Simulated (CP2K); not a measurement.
## NEXAFS of dimethyl disulfide from linear-response TDDFT

Where do the core excitations of dimethyl disulfide lie (C K edge), and which settings decide that?

Program: CP2K 2026.2. Level of theory: linear-response TDDFT with core-valence separation, all-electron GAPW. Results are calculated unless marked as measured.

### Step 1. The structure

Bond lengths: C1–S2 1.810 Å, S2–S3 2.057 Å, S3–C4 1.810 Å, C1–H5 1.093 Å, C1–H6 1.093 Å, C1–H7 1.093 Å, C4–H8 1.093 Å, C4–H9 1.093 Å, C4–H10 1.093 Å. Angles: C1–S2–S3 102.0°, S2–C1–H5 110.6°, S2–C1–H6 109.0°, S2–C1–H7 110.7°, H5–C1–H6 108.3°, H5–C1–H7 109.9°, H6–C1–H7 108.3°, S2–S3–C4 101.9°, S3–C4–H8 110.6°, S3–C4–H9 109.0°, S3–C4–H10 110.7°, H8–C4–H9 108.3°, H8–C4–H10 110.0°, H9–C4–H10 108.2°.

### Step 2. Relaxing the start structure

The start structure is a rough guess, built from the bonding pattern.

run.inp

```
&GLOBAL
  PROJECT mol
  RUN_TYPE GEO_OPT
  PRINT_LEVEL LOW
  PREFERRED_DIAG_LIBRARY SCALAPACK
&END GLOBAL
&MOTION
  &GEO_OPT
    OPTIMIZER BFGS
    MAX_ITER 60
    MAX_FORCE 6.0E-4
    MAX_DR 6.0E-3
    RMS_DR 3.0E-3
  &END GEO_OPT
&END MOTION
&FORCE_EVAL
  &DFT
    BASIS_SET_FILE_NAME BASIS_MOLOPT_UZH
    POTENTIAL_FILE_NAME POTENTIAL_UZH
    CHARGE 0
    &MGRID
      CUTOFF 320
      REL_CUTOFF 40
    &END MGRID
    &SCF
      EPS_SCF 1.0E-6
      MAX_SCF 60
    &END SCF
    &XC
      &XC_FUNCTIONAL PBE
      &END XC_FUNCTIONAL
    &END XC
  &END DFT
  &SUBSYS
    &CELL
      ABC 13 13 13
      PERIODIC XYZ
    &END CELL
    &TOPOLOGY
      &CENTER_COORDINATES
      &END CENTER_COORDINATES
    &END TOPOLOGY
    &COORD
      C     1.810300   -0.324600   -0.144300
      S     0.699600    0.431000   -1.357400
      S    -0.615700    1.454600   -0.151200
      C    -1.817300    0.167900    0.269600
      H     2.306400    0.444100    0.454300
      H     2.578000   -0.896200   -0.673000
      H     1.262100   -1.009300    0.508100
      H    -2.296500   -0.220900   -0.632900
      H    -2.591100    0.600100    0.909900
      H    -1.335800   -0.646700    0.816900
    &END COORD
    &KIND C
      BASIS_SET TZV2P-MOLOPT-PBE-GTH-q4
      POTENTIAL GTH-PBE-q4
    &END KIND
    &KIND S
      BASIS_SET TZV2P-MOLOPT-PBE-GTH-q6
      POTENTIAL GTH-PBE-q6
    &END KIND
    &KIND H
      BASIS_SET TZV2P-MOLOPT-PBE-GTH-q1
      POTENTIAL GTH-PBE-q1
    &END KIND
  &END SUBSYS
&END FORCE_EVAL
```

Launch:

```sh
$ OMP_NUM_THREADS=4 cp2k.psmp -i run.inp -o run.out
```

Numbers of over 12 decimals in the logs are rounded to 6 here.

The log of the run:

```text
 [... set-up and first SCF ...]
    14 DIIS/Diag.  0.25E-06    0.9     0.00000033       -35.3643319762 -2.49E-12
  *** SCF run converged in    14 steps ***
  Electronic density on regular grids:        -25.9999999998        0.0000000002
  Core density on regular grids:               25.9999999976       -0.0000000024
  Total charge density on r-space grids:       -0.0000000022
  Total charge density g-space grids:          -0.0000000022
  Overlap energy of the core charge distribution:               1.76948e-06
[...]
Total charge density on r-space grids:       -0.0000000025
  Total charge density g-space grids:          -0.0000000025
  Overlap energy of the core charge distribution:               1.59244e-06
  Self energy of the core charge distribution:                -83.447122
  Core Hamiltonian energy:                                     22.078803
  Hartree energy:                                              36.121017
  Exchange-correlation energy:                                -10.117859
  Total energy:                                               -35.365159
 ENERGY| Total FORCE_EVAL ( QS ) energy [hartree]            -35.365159
```

Elapsed: 2.2 min, on 4 threads of Arm Neoverse V2, shared host; peak memory 1.2 GiB.

The optimisation converged. Bond lengths (Å): C1–S2 1.825, S2–S3 2.038, S3–C4 1.825, C–H 1.096 to 1.100.

### Step 3. C K edge, PBEh(45%), aug-cc-pVDZ

One atom of each bonding pattern is excited: C1 (bonded to S and 3 H), counted 2 times.

run.inp

```
&GLOBAL
  PROJECT mol
  RUN_TYPE ENERGY
  PRINT_LEVEL LOW
  PREFERRED_DIAG_LIBRARY SCALAPACK
&END GLOBAL
&FORCE_EVAL
  &DFT
    BASIS_SET_FILE_NAME EMSL_BASIS_SETS
    POTENTIAL_FILE_NAME POTENTIAL
    AUTO_BASIS RI_XAS MEDIUM
    CHARGE 0
    &MGRID
      CUTOFF 300
      REL_CUTOFF 50
      NGRIDS 5
    &END MGRID
    &QS
      METHOD GAPW
    &END QS
    &POISSON
      PERIODIC NONE
      PSOLVER WAVELET
    &END POISSON
    &SCF
      SCF_GUESS ATOMIC
      EPS_SCF 1.0E-07
      MAX_SCF 60
    &END SCF
    &XC
      &XC_FUNCTIONAL
        &HYB_GGA_XC_PBEH
          _BETA 0.45
        &END HYB_GGA_XC_PBEH
      &END XC_FUNCTIONAL
      &HF
        FRACTION 0.45
        &MEMORY
          MAX_MEMORY 6000
        &END MEMORY
      &END HF
    &END XC
    &XAS_TDP
      &DONOR_STATES
        DEFINE_EXCITED BY_INDEX
        ATOM_LIST 1
        STATE_TYPES 1s
        N_SEARCH 12
        LOCALIZE
      &END DONOR_STATES
      TAMM_DANCOFF T
      N_EXCITED 30
      GRID C 150 200
      &KERNEL
        RI_REGION 3
        &XC_FUNCTIONAL
          &HYB_GGA_XC_PBEH
            _BETA 0.45
          &END HYB_GGA_XC_PBEH
        &END XC_FUNCTIONAL
        &EXACT_EXCHANGE
          FRACTION 0.45
        &END EXACT_EXCHANGE
      &END KERNEL
    &END XAS_TDP
    &LOCALIZE
    &END LOCALIZE
  &END DFT
  &SUBSYS
    &CELL
      ABC 14 14 14
      PERIODIC NONE
    &END CELL
    &TOPOLOGY
      &CENTER_COORDINATES
      &END CENTER_COORDINATES
    &END TOPOLOGY
    &COORD
      C     1.879381   -0.322000   -0.135883
      S     0.705397    0.421491   -1.318961
      S    -0.631311    1.413087   -0.142993
      C    -1.886061    0.153974    0.269886
      H     2.356798    0.452924    0.474147
      H     2.641277   -0.828171   -0.746126
      H     1.385259   -1.062809    0.503684
      H    -2.344480   -0.248179   -0.640445
      H    -2.650281    0.674779    0.864754
      H    -1.455979   -0.655097    0.871937
    &END COORD
    &KIND C
      BASIS_SET aug-cc-pVDZ
      POTENTIAL ALL
    &END KIND
    &KIND S
      BASIS_SET aug-cc-pVDZ
      POTENTIAL ALL
    &END KIND
    &KIND H
      BASIS_SET aug-cc-pVDZ
      POTENTIAL ALL
    &END KIND
  &END SUBSYS
&END FORCE_EVAL
```

The log of the run:

```text
[banner, memory and clock lines left out]
 [... set-up lines ...]
 [... banner ...]
 TOTAL NUMBERS AND MAXIMUM NUMBERS
  Total number of            - Atomic kinds:                                   3
                             - Atoms:                                         10
                             - Shell sets:                                    62
                             - Shells:                                        70
                             - Primitive Cartesian functions:                124
                             - Cartesian basis functions:                    162
                             - Spherical basis functions:                    154
  Maximum angular momentum of the orbital basis functions:                     2
 SCF PARAMETERS         Density guess:                                    ATOMIC
                        max_scf:                                              60
                        max_scf_history:                                       0
                        max_diis:                                              4
                        eps_scf:                                        1.00E-07
                        eps_scf_history:                                0.00E+00
                        eps_diis:                                       1.00E-01
                        eps_eigval:                                     1.00E-05
                        level_shift [a.u.]:                             0.000000
                        Mixing method:                           DIRECT_P_MIXING
                        No outer SCF
 Extrapolation method: initial_guess
 Number of electrons:                                                         50
 Number of occupied orbitals:                                                 25
 Number of molecular orbitals:                                                25
 Number of orbital functions:                                                154
 Number of independent orbital functions:                                    154
 SCF WAVEFUNCTION OPTIMIZATION
  Step     Update method      Time    Convergence         Total energy    Change
     1 P_Mix/Diag. 0.40E+00    7.4     0.41974151      -876.5966888460 -8.77E+02
     2 P_Mix/Diag. 0.40E+00    2.6     0.26906402      -876.2008286091  3.96E-01
     3 P_Mix/Diag. 0.40E+00    2.4     0.15929864      -876.0402682960  1.61E-01
     4 P_Mix/Diag. 0.40E+00    2.3     0.09328022      -875.9732748165  6.70E-02
     5 DIIS/Diag.  0.57E-02    2.4     0.05169689      -875.9439953731  2.93E-02
     6 DIIS/Diag.  0.95E-03    2.1     0.00281039      -875.9163183926  2.77E-02
     7 DIIS/Diag.  0.52E-03    2.2     0.00022791      -875.9163233928 -5.00E-06
     8 DIIS/Diag.  0.37E-03    2.0     0.00015979      -875.9163238196 -4.27E-07
     9 DIIS/Diag.  0.75E-04    2.0     0.00005262      -875.9163239510 -1.31E-07
    10 DIIS/Diag.  0.13E-04    2.1     0.00000617      -875.9163239612 -1.02E-08
    11 DIIS/Diag.  0.41E-05    2.1     0.00000339      -875.9163239615 -3.35E-10
    12 DIIS/Diag.  0.13E-05    2.0     0.00000091      -875.9163239616 -9.27E-11
    13 DIIS/Diag.  0.64E-06    2.0     0.00000053      -875.9163239616 -5.12E-12
    14 DIIS/Diag.  0.20E-06    2.0     0.00000005      -875.9163239616  5.68E-13
  *** SCF run converged in    14 steps ***
  Electronic density on regular grids:        -32.3834424847       17.6165575153
  Core density on regular grids:               50.0000000000       -0.0000000000
  Hard and soft densities (Lebedev):         -135.8012423229     -118.1846846644
  Total Rho_soft + Rho1_hard - Rho1_soft      -50.0000001432
  Total charge density (r-space):              -0.0000001432
  Total Rho_soft + Rho0_soft (g-space):         0.0000001597
  Overlap energy of the core charge distribution:               4.3915e-06
  Self energy of the core charge distribution:               -410.575321
  Core Hamiltonian energy:                                   -468.425515
  Hartree energy:                                             118.308312
  Exchange-correlation energy:                                 -9.383352
  Hartree-Fock Exchange energy:                               -28.144312
  GAPW| Exc from hard and soft atomic rho1:                   -26.640690
  GAPW| local Eh = 1 center integrals:                        -51.055451
  Total energy:                                              -875.916324
  !===========================================================================!
  !                              XAS TDP                                      !
  !    Starting TDDFPT driven X-rays absorption spectroscopy calculations     !
  !===========================================================================!
  # Create and initialize the XAS_TDP environment
 LOCALIZE| The spread relative to a set of orbitals is computed
 LOCALIZE| Orbitals to be localized: Those with index between          1 and       12
 LOCALIZE| Spread defined by the Berry phase operator
 LOCALIZE| Optimal unitary transformation generated by Jacobi algorithm
  XAS_TDP| Reference calculation: Restricted Closed-Shell Kohn-Sham
  XAS_TDP| Tamm-Dancoff Approximation (TDA): On
  XAS_TDP| Transition Dipole Representation: VELOCITY
  XAS_TDP| EPS_PGF_XAS: 1.0E-05 (= EPS_PGF_ORB)
  XAS_TDP| EPS_FILTER: 1.0E-10
  XAS_TDP| Radial Grid(s) Info: Kind,  na,  nr
                                   C, 150, 200
  XAS_TDP| RI Region's Radius:  3.00 Ang
  XAS_TDP| XC Kernel Functional(s) used for the kernel:
 [... set-up lines ...]
  XAS_TDP| Exact Exchange Kernel: Yes
  EXACT_EXCHANGE| Scale: 0.450
  EXACT_EXCHANGE| Potential : Coulomb
  EXACT_EXCHANGE| EPS_SCREENING: 1.0E-08
  XAS_TDP| Overlap matrix occupation:  1.00
  # Localizing core orbitals for better identification
    Spread Functional     sum_in -w_i ln(|z_in|^2)    sum_in w_i(1-|z_in|^2)
                          sum_in w_i(1-|z_in|^2)/n
    Initial Spread (Berry) :                24.6163525575       23.8044998867
                                             1.9837083239
    Localization by iterative Jacobi rotation
    Localization  for spin   1 converged in   4008 iterations
    Spread Functional     sum_in -w_i ln(|z_in|^2)    sum_in w_i(1-|z_in|^2)
                          sum_in w_i(1-|z_in|^2)/n
    Total Spread (Berry) :                   1.8101649391        1.8069972687
                                             0.1505831057
  # Diagonalize localized MOs wrt the KS matrix in the subspace of each excited
    atom for better donor state identification.
  # Assign the relevant subset of the   12  lowest energy MOs to excited atoms
                    Associated    Associated        Distance to   MO spread (Ang^2)
  Spin  MO index    atom index     atom kind    MO center (Ang)   -w_i ln(|z_ij|^2)
     1         3             1             C          9.790E-06           2.756E-02
  # Integrating the xc kernel on the atomic grids ...
      Excited atom, natoms in RI_REGION:
                 1                    5
  # Computing the RI 3-center Coulomb integrals ...
  # Computing the RI 3-center Exchange integrals for batch    1(/   1) of 1 atoms of kind: C
  # Start of calculations for donor state of type 1s for atom   1 of kind C
    The following localized MO(s) have been associated with the donor state(s)
    based on the overlap with the components of a minimal STO basis:
                                             Spin   MO index     overlap(sum)
                                                1          3          0.99255
    The next best overlap for spin 1 is 0.00000 for MO with index    1
    Mulliken population analysis retricted to the associated MO(s) yields:
                                                  Spin  MO index     charge
                                                     1         3      0.992
    Calculations done:
    First singlet XAS excitation energy (eV):                283.667475
  !===========================================================================!
  !     End of TDDFPT driven X-rays absorption spectroscopy calculations      !
  !===========================================================================!
 ENERGY| Total FORCE_EVAL ( QS ) energy [hartree]           -875.916324
```

It took 42 s on 4 threads; peak memory 2.1 GiB.

154 basis functions. The leading line of an atom is its first one with 35 % of the strongest within 2.5 eV of its lowest line over the strength cut. The first lines with a strength over 0.0015, states within 0.01 eV together:

```
                             atom  energy (eV)  states  strength, one atom
C1 (bonded to S and 3 H), 2 alike       283.67       1              0.0422
                                        284.72       1              0.0070
                                        285.20       1              0.0199
                                        285.29       1              0.0226
                                        286.06       1              0.0046
                                        286.23       1              0.0038
                                        286.66       1              0.0027
```

On this uncorrected scale the thresholds (GW2X ionisation energy less its shift, from the run below) lie at C1 286.7 eV; lines above them are discretised continuum.

Broadened with Gaussians of full width 0.5 eV, alike atoms added (oscillator strength per eV; rows of zeros left out):

```
E (eV)    sum
283.00  0.001
283.25  0.023
283.50  0.116
283.75  0.146
284.00  0.048
284.25  0.010
284.50  0.019
284.75  0.038
285.00  0.094
285.25  0.157
285.50  0.080
285.75  0.018
286.00  0.025
286.25  0.028
286.50  0.020
286.75  0.030
287.00  0.030
287.25  0.021
287.50  0.041
287.75  0.078
288.00  0.072
288.25  0.049
288.50  0.030
288.75  0.016
289.00  0.013
289.25  0.010
289.50  0.005
289.75  0.003
290.00  0.004
290.25  0.004
290.50  0.002
290.75  0.004
291.00  0.012
291.25  0.011
```

### Step 4. GW2X correction, C K edge

Changed: GW2X switched on. The orbitals of the earlier run with this functional and basis are copied in, so most of the SCF is skipped.

Edit run.inp of step 3 so:

```diff
@@ -25,3 +25,3 @@
     &SCF
-      SCF_GUESS ATOMIC
+      SCF_GUESS RESTART
       EPS_SCF 1.0E-07
@@ -64,2 +64,4 @@
       &END KERNEL
+      &GW2X
+      &END GW2X
     &END XAS_TDP
```

The log of the run:

```text
 [... SCF ...]
 Total energy:                                              -875.916324
 [...]
  # Start of calculations for donor state of type 1s for atom   1 of kind C
    The following localized MO(s) have been associated with the donor state(s)
    based on the overlap with the components of a minimal STO basis:
                                             Spin   MO index     overlap(sum)
                                                1          3          0.99255
    The next best overlap for spin 1 is 0.00000 for MO with index    1
    Mulliken population analysis retricted to the associated MO(s) yields:
                                                  Spin  MO index     charge
                                                     1         3      0.992
    - GW2X correction for donor MO with spin  1 and MO index    3:
                             iteration                convergence (eV)
                                     1                       11.460683
                                     2                        1.744674
                                     3                        0.017908
                                     4                        0.000002
      Final GW2X shift for this donor MO (eV):   5.867830
    Calculations done:
    First singlet XAS excitation energy (eV):                289.535309
    Ionization potentials for XPS (GW2X):                    292.563180
  !===========================================================================!
  !     End of TDDFPT driven X-rays absorption spectroscopy calculations      !
  !===========================================================================!
 ENERGY| Total FORCE_EVAL ( QS ) energy [hartree]           -874.290886
```

Wall time 14 s (4 threads); peak memory 2 GiB; 33 s of CPU time.

The closing ENERGY line (-874.291 Ha) differs from the SCF total energy (-875.916 Ha); it is printed after the GW2X step and isn't used here.

Against PBEh(45%) in aug-cc-pVDZ, the leading line moves by +5.87 eV, to 289.54 eV.

```
atom  GW2X shift (eV)  core ionisation energy (eV)  leading line (eV)  term value (eV)
  C1             5.87                       292.56             289.54             3.02
```

### Step 5. Another basis, C K edge

Changed: basis from aug-cc-pVDZ to aug-pc-1.

Edit run.inp of step 3 so:

```diff
@@ -90,3 +90,3 @@
     &KIND C
-      BASIS_SET aug-cc-pVDZ
+      BASIS_SET aug-pc-1
       POTENTIAL ALL
@@ -94,3 +94,3 @@
     &KIND S
-      BASIS_SET aug-cc-pVDZ
+      BASIS_SET aug-pc-1
       POTENTIAL ALL
@@ -98,3 +98,3 @@
     &KIND H
-      BASIS_SET aug-cc-pVDZ
+      BASIS_SET aug-pc-1
       POTENTIAL ALL
```

The log of the run:

```text
 [... SCF ...]
 Total energy:                                              -875.881311
 [...]
  # Start of calculations for donor state of type 1s for atom   1 of kind C
    The following localized MO(s) have been associated with the donor state(s)
    based on the overlap with the components of a minimal STO basis:
                                             Spin   MO index     overlap(sum)
                                                1          3          0.99595
    The next best overlap for spin 1 is 0.00000 for MO with index    1
    Mulliken population analysis retricted to the associated MO(s) yields:
                                                  Spin  MO index     charge
                                                     1         3      0.996
    Calculations done:
    First singlet XAS excitation energy (eV):                283.365576
  !===========================================================================!
  !     End of TDDFPT driven X-rays absorption spectroscopy calculations      !
  !===========================================================================!
 ENERGY| Total FORCE_EVAL ( QS ) energy [hartree]           -875.881311
```

The job ended after 41 s (4 threads; peak memory 2 GiB).

Against PBEh(45%) in aug-cc-pVDZ, the leading line moves by -0.30 eV, to 283.37 eV.

```
                             atom  energy (eV)  states  strength, one atom
C1 (bonded to S and 3 H), 2 alike       283.37       1              0.0436
                                        284.43       1              0.0074
                                        284.93       1              0.0199
                                        285.01       1              0.0227
```

(Part 1 of 2 ends here.)

[Banner, clock and machine lines of the logs are left out without a mark of their own.]

[Logs are printed without paths, hosts, clocks, repeated set-up lines and the standing remarks that a program may print on its own settings, such as how far it seeks lower states.]

[Hosts, paths, dates, database ids (printed as entryN), source tags and the programs' standing remarks are cut or masked in the printed files.]
